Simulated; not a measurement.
## Simulated STM of Pb(110) with every second atom of each close-packed row removed

Wanted: filled- and empty-state images of Pb(110) with every second atom of each close-packed row removed.

Calculated with an electronic-structure code; plane-wave DFT, PBE, built-in PAW, in the first sound run; inputs show where later runs differ.

This is a report of a sequence of runs, with most program output left out.

### 1. The structure

The cell holds 9 atoms: 9 Pb. Cell: a = 4.950 Å, b = 7.000 Å, c = 24.000 Å, α = 90.0°, β = 90.0°, γ = 90.0°. Vacuum lies along c.

### 2. Relaxation

The structure is relaxed first, because levels and dipoles at a surface follow the positions of the outer atoms.

input.yaml reads:

```yaml
crystal:
  lattice:
    - [4.95, 0.0, 0.0]
    - [0.0, 7.0003571337, 0.0]
    - [0.0, 0.0, 24.0003571337]
  atoms:
    - { symbol: Pb, position: [0.0, 0.0, 0.3541613965] }
    - { symbol: Pb, position: [0.0, 0.5, 0.3541613965] }
    - { symbol: Pb, position: [0.5, 0.25, 0.4270806983] }
    - { symbol: Pb, position: [0.5, 0.75, 0.4270806983] }
    - { symbol: Pb, position: [0.0, 0.0, 0.5] }
    - { symbol: Pb, position: [0.0, 0.5, 0.5] }
    - { symbol: Pb, position: [0.5, 0.25, 0.5729193017] }
    - { symbol: Pb, position: [0.5, 0.75, 0.5729193017] }
    - { symbol: Pb, position: [0.0, 0.0, 0.6458386035] }
kpoints:
  mp_grid: { grid: [6, 4, 1] }
hamiltonian:
  xc: pbe
scf:
  occupations: { method: fermi_dirac, width: 0.1 }
  convergence: { dr2_threshold: 1.0e-08 }
efield:
  axis: 3
  dipole_correction: true
  ramp_position: 0.97
  ramp_width: 0.06
relax:
  f_tol: 0.015
  max_steps: 90
  constraints: [{ sites: [0, 1, 2, 3] }]
output:
  write_potential: true
  write_density: true
  volumetric_format: npy
```

Launch:

```console
$ dft run input.yaml --threads 4 --pin off --max-ram 6144MiB --backend cpu --events-out ev --progress --plain --runs-dir out
```

Wall time 19 s (4 threads of AMD EPYC 9R45, shared host); peak memory 1.7 GiB.

Step by step:

```
step  energy less that of the first step (eV)  largest force component (eV/Å)
   1                                   0.0000                          0.7283
   2                                  -0.1058                          0.2163
   3                                  -0.1148                          0.0726
   4                                  -0.1156                          0.0042
```

The run keeps the 4 symmetry operations that it works with, so distortions that break them were not tested.

The atoms that moved most (Å):

```
atom     dx      dy      dz  length
 Pb9  0.000   0.000  -0.251   0.251
 Pb7  0.000  -0.020   0.046   0.050
 Pb8  0.000   0.020   0.046   0.050
```

The relaxed structure:

```cif
data_structure
_symmetry_space_group_name_H-M 'P 1'
_symmetry_Int_Tables_number 1
_cell_length_a 4.9500
_cell_length_b 7.0004
_cell_length_c 24.0004
_cell_angle_alpha 90.000
_cell_angle_beta 90.000
_cell_angle_gamma 90.000
_cell_volume 831.65
loop_
_atom_site_label
_atom_site_type_symbol
_atom_site_fract_x
_atom_site_fract_y
_atom_site_fract_z
_atom_site_occupancy
Pb1 Pb 0.00000 0.00000 0.35416 1
Pb2 Pb 0.00000 0.50000 0.35416 1
Pb3 Pb 0.50000 0.25000 0.42708 1
Pb4 Pb 0.50000 0.75000 0.42708 1
Pb5 Pb 0.00000 0.00000 0.49992 1
Pb6 Pb 0.00000 0.50000 0.50004 1
Pb7 Pb 0.50000 0.24711 0.57483 1
Pb8 Pb 0.50000 0.75289 0.57483 1
Pb9 Pb 0.00000 0.00000 0.63537 1
```

Numbers from this step:

```
energy at zero smearing        : -107156.0585 eV
work function, upper face      : 3.717 eV
work function, lower face      : 3.592 eV
dipole along the normal        : -0.02389 e·Å
step between the vacuum levels : 0.1248 eV
```

The relaxation took 4 steps and lowered the energy by 0.12 eV; the largest force on the free atoms ends at 0.0042 eV/Å.

The work function of the upper face is 3.72 eV.

### 3. Band densities for the images

This step: plane-wave DFT, PBE, built-in PAW; Tersoff-Hamann images.

In the Tersoff-Hamann model the current follows the density of the states between the Fermi level and the bias, at the tip's place. That density is a faint tail, so the mesh is dense, empty bands are added and converged tightly, and narrow windows give the spectrum.

input.yaml reads:

```yaml
crystal:
  lattice:
    - [4.95, 0.0, 0.0]
    - [0.0, 7.0003571337, 0.0]
    - [0.0, 0.0, 24.0003571337]
  atoms:
    - { symbol: Pb, position: [0.0, 0.0, 0.3541613965] }
    - { symbol: Pb, position: [0.0, 0.5, 0.3541613965] }
    - { symbol: Pb, position: [0.5, 0.25, 0.4270806983] }
    - { symbol: Pb, position: [0.5, 0.75, 0.4270806983] }
    - { symbol: Pb, position: [0.0, 0.0, 0.4999224141] }
    - { symbol: Pb, position: [0.0, 0.5, 0.5000377561] }
    - { symbol: Pb, position: [0.5, 0.2471062344, 0.5748342656] }
    - { symbol: Pb, position: [0.5, 0.7528937656, 0.5748342656] }
    - { symbol: Pb, position: [0.0, 0.0, 0.6353700967] }
kpoints:
  mp_grid: { grid: [12, 10, 1] }
hamiltonian:
  xc: pbe
scf:
  occupations: { method: fermi_dirac, width: 0.05 }
  convergence: { dr2_threshold: 1.0e-09 }
  n_extra_bands: 20
efield:
  axis: 3
  dipole_correction: true
  ramp_position: 0.97
  ramp_width: 0.06
output:
  band_densities:
    - { e_range: [-0.3, 0] }
    - { e_range: [-1.0, 0] }
    - { e_range: [-2.0, 0] }
    - { e_range: [0, 0.3] }
    - { e_range: [0, 1.0] }
    - { e_range: [0, 2.0] }
    - { e_range: [-2.0, -1.8] }
    - { e_range: [-1.8, -1.6] }
    - { e_range: [-1.6, -1.4] }
    - { e_range: [-1.4, -1.2] }
    - { e_range: [-1.2, -1.0] }
    - { e_range: [-1.0, -0.8] }
    - { e_range: [-0.8, -0.6] }
    - { e_range: [-0.6, -0.4] }
    - { e_range: [-0.4, -0.2] }
    - { e_range: [-0.2, 0.0] }
    - { e_range: [0.0, 0.2] }
    - { e_range: [0.2, 0.4] }
    - { e_range: [0.4, 0.6] }
    - { e_range: [0.6, 0.8] }
    - { e_range: [0.8, 1.0] }
    - { e_range: [1.0, 1.2] }
    - { e_range: [1.2, 1.4] }
    - { e_range: [1.4, 1.6] }
    - { e_range: [1.6, 1.8] }
    - { e_range: [1.8, 2.0] }
  band_residual_tolerance: 0.0001
  dos: { projected: true, e_range: [-5, 4] }
  write_potential: true
  write_density: true
  volumetric_format: npy
```

Elapsed: 36 s, on 4 threads; peak memory 3.8 GiB; 2.3 min of CPU time.

This step gave:

```yaml
energy_at_zero_smearing: -107155.9792 eV
work_function_upper_face: 3.699 eV
work_function_lower_face: 3.564 eV
dipole_along_the_normal: -0.02592 e·Å
decay_constant_at_minus_0p3_v: 1.041 Å⁻¹
decay_constant_at_minus_1_v: 1.116 Å⁻¹
decay_constant_at_minus_2_v: 1.143 Å⁻¹
decay_constant_at_plus_0p3_v: 1.004 Å⁻¹
decay_constant_at_plus_1_v: 0.9846 Å⁻¹
decay_constant_at_plus_2_v: 0.8325 Å⁻¹
step_between_the_vacuum_levels: 0.1354 eV
```

Tip height over the top atom over a1 and a2. Constant current at the density 2.202e-04 e/Å^3, sample bias +2 V.

Ten even steps from '_' (3.11 Å) to '@' (4.48 Å):
```
@@@@@@@@@@%%%%##########%%%%@@@@@@@@
@@@@@@@@%%%%######**######%%%%@@@@@@
@@@@@@%%%%####**********####%%%%@@@@
%%%%%%%%####******++******####%%%%%%
%%%%######****++++++++++****######%%
######****++++==========++++****####
******++++====----------====++++****
++++======----::::::::::----======++
----------::::..........::::--------
::::::::::....__________....::::::::
..........__________________........
........______________________......
..........__________________........
::::::::::....__________....::::::::
----------::::..........::::--------
++++======----::::::::::----======++
******++++====----------====++++****
######****++++==========++++****####
%%%%######****++++++++++****######%%
%%%%%%%%####******++******####%%%%%%
@@@@@@%%%%####**********####%%%%@@@@
@@@@@@@@%%%%######**######%%%%@@@@@@
@@@@@@@@@@%%%%##########%%%%@@@@@@@@
@@@@@@@@@@%%%%##########%%%%@@@@@@@@
```
Columns: a1 from 0 to 0.944; rows upwards: a2 from 0 to 0.958.

Tip height over the top atom over a1 and a2. Constant current at the density 7.889e-06 e/Å^3, sample bias -0.3 V.

Ten even steps from '0' (3.44 Å) to '9' (4.33 Å):
```
999988776667788999
999988776667788999
999887766666778899
888877666566677888
887776655555667778
777665554445556677
666555443334455566
554443333233334445
333332222122223333
222221111011112222
111110000000001111
111100000000000111
111110000000001111
222221111011112222
333332222122223333
554443333233334445
666555443334455566
777665554445556677
887776655555667778
888877666566677888
999887766666778899
999988776667788999
999988776667788999
999988776667788999
```
Columns: a1 from 0 to 0.944; rows upwards: a2 from 0 to 0.958.

Tip height over the top atom over a1 and a2. Constant current at the density 1.808e-05 e/Å^3, sample bias -1 V.

Ten even steps from '_' (3.29 Å) to '@' (4.39 Å):
```
@@@@@@@@%%%%####******####%%%%@@@@@@
@@@@@@@@%%%%####******####%%%%@@@@@@
@@@@@@%%%%####**********####%%%%@@@@
%%%%%%%%####****++++++****####%%%%%%
%%%%######****++++++++++****######%%
######****++++==========++++****####
******++++++====------====++++++****
++++======------::::::------======++
----------::::::......::::::--------
::::::::::........__........::::::::
..........__________________........
........______________________......
..........__________________........
::::::::::........__........::::::::
----------::::::......::::::--------
++++======------::::::------======++
******++++++====------====++++++****
######****++++==========++++****####
%%%%######****++++++++++****######%%
%%%%%%%%####****++++++****####%%%%%%
@@@@@@%%%%####**********####%%%%@@@@
@@@@@@@@%%%%####******####%%%%@@@@@@
@@@@@@@@%%%%####******####%%%%@@@@@@
@@@@@@@@%%%%####******####%%%%@@@@@@
```
Columns: a1 from 0 to 0.944; rows upwards: a2 from 0 to 0.958.

Tip height over the top atom over a1 and a2. Constant current at the density 2.552e-05 e/Å^3, sample bias -2 V.

Values in Å, 12 rows by 16 columns, each cell a mean:
```
4.36 4.35 4.32 4.28 4.23 4.16 4.10 4.05 4.04 4.06 4.11 4.17 4.23 4.29 4.33 4.35
4.28 4.27 4.24 4.20 4.15 4.09 4.03 3.98 3.96 3.99 4.03 4.09 4.15 4.21 4.25 4.27
4.13 4.12 4.09 4.05 4.00 3.94 3.89 3.85 3.84 3.85 3.90 3.95 4.01 4.06 4.10 4.12
3.91 3.90 3.88 3.84 3.79 3.75 3.70 3.67 3.66 3.67 3.70 3.75 3.80 3.84 3.88 3.90
3.64 3.64 3.62 3.59 3.55 3.51 3.48 3.46 3.45 3.46 3.48 3.52 3.55 3.59 3.62 3.64
3.45 3.44 3.43 3.41 3.38 3.35 3.33 3.32 3.31 3.32 3.33 3.36 3.38 3.41 3.43 3.45
3.52 3.52 3.50 3.47 3.44 3.41 3.39 3.37 3.36 3.37 3.39 3.42 3.45 3.48 3.50 3.52
3.78 3.77 3.75 3.71 3.67 3.63 3.59 3.56 3.55 3.56 3.59 3.63 3.68 3.72 3.75 3.77
4.03 4.02 3.99 3.95 3.91 3.85 3.80 3.77 3.75 3.77 3.81 3.86 3.91 3.96 4.00 4.02
4.21 4.20 4.18 4.13 4.08 4.02 3.97 3.92 3.91 3.93 3.97 4.03 4.09 4.14 4.18 4.20
4.33 4.32 4.29 4.25 4.19 4.13 4.07 4.02 4.01 4.03 4.08 4.14 4.20 4.25 4.30 4.32
4.38 4.37 4.34 4.30 4.24 4.18 4.12 4.07 4.05 4.07 4.12 4.19 4.25 4.30 4.34 4.37
```
Columns: a1 from 0 to 0.944; rows upwards: a2 from 0 to 0.958.

Density over a1 and a2. Constant height 4 Å over the top atom, sample bias -2 V.

Ten even steps from '_' (0.68 × 1e-5 e/Å³) to '@' (6.73 × 1e-5 e/Å³):
```
@@@@%%%%**++====------====++**%%%%@@
@@%%%%##**++==----------==++**##%%%%
######**++====----::----====++**####
******++====--::::::::::--====++****
++++====----::::::::::::::----====++
--------::::::..........::::::------
::::::::::..................::::::::
..............__________............
......__________________________....
____________________________________
____________________________________
____________________________________
____________________________________
____________________________________
......__________________________....
..............__________............
::::::::::..................::::::::
--------::::::..........::::::------
++++====----::::::::::::::----====++
******++====--::::::::::--====++****
######**++====----::----====++**####
@@%%%%##**++==----------==++**##%%%%
@@@@%%%%**++====------====++**%%%%@@
@@@@@@%%##**++==------==++**##%%@@@@
```
Columns: a1 from 0 to 0.944; rows upwards: a2 from 0 to 0.958.

Table of local density of states 4 A over the top atom by energy, zero at the Fermi level; values in e/(Å³ eV):

```
energy (eV)  mean over the cell  over Pb (atom 9)
      -1.90              7.9e-6            2.7e-5
      -1.70              6.2e-6            2.0e-5
      -1.50              6.5e-6            1.7e-5
      -1.30              6.4e-6            1.1e-5
      -1.10              1.0e-5            2.8e-5
      -0.90              1.6e-5            4.9e-5
      -0.70              1.6e-5            4.7e-5
      -0.50              1.3e-5            4.4e-5
      -0.30              1.2e-5            2.5e-5
      -0.10              3.4e-5            6.9e-5
       0.10              4.9e-5            1.0e-4
       0.30              3.4e-5            8.3e-5
       0.50              5.4e-5            1.3e-4
       0.70              7.5e-5            2.1e-4
       0.90              1.9e-5            5.1e-5
       1.10              4.4e-5            1.4e-4
       1.30              1.7e-4            4.2e-4
       1.50              2.2e-4            5.1e-4
       1.70              3.0e-4            8.0e-4
       1.90              1.4e-4            3.0e-4
```

States from 0 to 0.3 eV. Planar mean of the window's density against height over the top atom:

```
height over the top atom (Å)  planar mean of the window's density (e/Å³)
                        1.50                                     0.00145
                        1.75                                      9.6e-4
                        2.00                                      6.2e-4
                        2.25                                      4.0e-4
                        2.50                                      2.5e-4
                        2.75                                      1.6e-4
                        3.00                                      9.6e-5
                        3.25                                      5.9e-5
                        3.50                                      3.6e-5
                        3.75                                      2.2e-5
                        4.00                                      1.3e-5
                        4.25                                      8.0e-6
                        4.50                                      4.8e-6
                        4.75                                      2.9e-6
                        5.00                                      1.7e-6
                        5.25                                      1.0e-6
                        5.50                                      6.3e-7
                        5.75                                      3.8e-7
                        6.00                                      2.3e-7
                        6.25                                      1.4e-7
                        6.50                                      8.5e-8
                        6.75                                      5.3e-8
                        7.00                                      3.4e-8
```

Projected DOS per atom over height of the atomic layer and energy from the Fermi level. Layers: Pb2 Pb2 Pb2 Pb2 Pb from below.

Values in states/eV, 22 rows by 5 columns, each cell a mean:
```
0.50 0.78 0.65 0.64 0.43
0.76 0.94 0.92 0.72 0.70
0.68 0.73 0.70 0.61 0.89
0.80 0.94 0.75 0.72 0.86
0.74 0.75 0.59 0.72 0.64
1.14 0.88 0.70 0.91 1.05
0.89 0.51 0.60 0.78 0.78
0.69 0.34 0.53 0.53 0.61
0.92 0.29 0.55 0.54 1.04
1.10 0.40 0.48 0.57 0.86
0.67 0.52 0.39 0.58 0.87
0.67 0.52 0.43 0.59 1.07
0.61 0.66 0.45 0.70 0.68
0.63 0.63 0.59 0.65 0.46
0.77 0.79 0.84 0.79 0.60
0.67 0.90 0.97 0.80 0.55
0.36 0.50 0.58 0.37 0.33
0.10 0.23 0.24 0.16 0.08
0.03 0.07 0.09 0.05 0.02
0.00 0.00 0.00 0.00 0.00
0.00 0.00 0.00 0.00 0.00
0.00 0.00 0.00 0.00 0.00
```
Columns: height of the atomic layer (Å) from 8.5 to 15.2 (not evenly spaced); rows upwards: energy from the Fermi level (eV) from -4.97 to 3.92.

Band density in the cb plane at fractional x = 0.000, with atoms of Pb within 0.2 Å of it.

Ten steps, logarithmic in the rise over the least value, from '0' (0.00 × 1e-2 Å⁻³) to '9' (2.27 × 1e-2 Å⁻³), each cell a mean:
```
00012356786997787667666777776898676542100000
00012346787777876666666777777677776532100000
00012345788888776556667666678888876432100000
00011245678887765555666655667888765421100000
00011245677777655555555555566777654321000000
00011345677777666555666655555555543211000000
00012345677777777766666776554444332110000000
00012346777677888877656777544333221100000000
00012356777897898887777787654322211000000000
00012356777998899887888787654322211000000000
00012356776787898887666787644332221100000000
00012346777777887777666776544443322110000000
00012345677777766666666665555555433210000000
00011245677777655555555555556666554321000000
00011245677777655445566555567777765321000000
00012345678888765556666666678888876432100000
00012346788777876566666776778777876532100000
00012356787886787667666777777797676532100000
00012356887997787667756777775899577542100000
```
Columns run along c (16.0 Å, from fractional 0.18 to 0.84 of the cell), rows up along b (7.0 Å). Atoms in or near the plane, at fractional coordinates: Pb at (0.35, 0.00), Pb at (0.35, 0.50), Pb at (0.50, 0.00), Pb at (0.50, 0.50), Pb at (0.64, 0.00).

(Part 1 of 2 ends here.)

[Logs are printed without paths, hosts, clocks, repeated set-up lines and the standing remarks that a program may print on its own settings, such as how far it seeks lower states.]

[Hosts, paths, dates, database ids (printed as entryN), source tags and the programs' standing remarks are cut or masked in the printed files.]
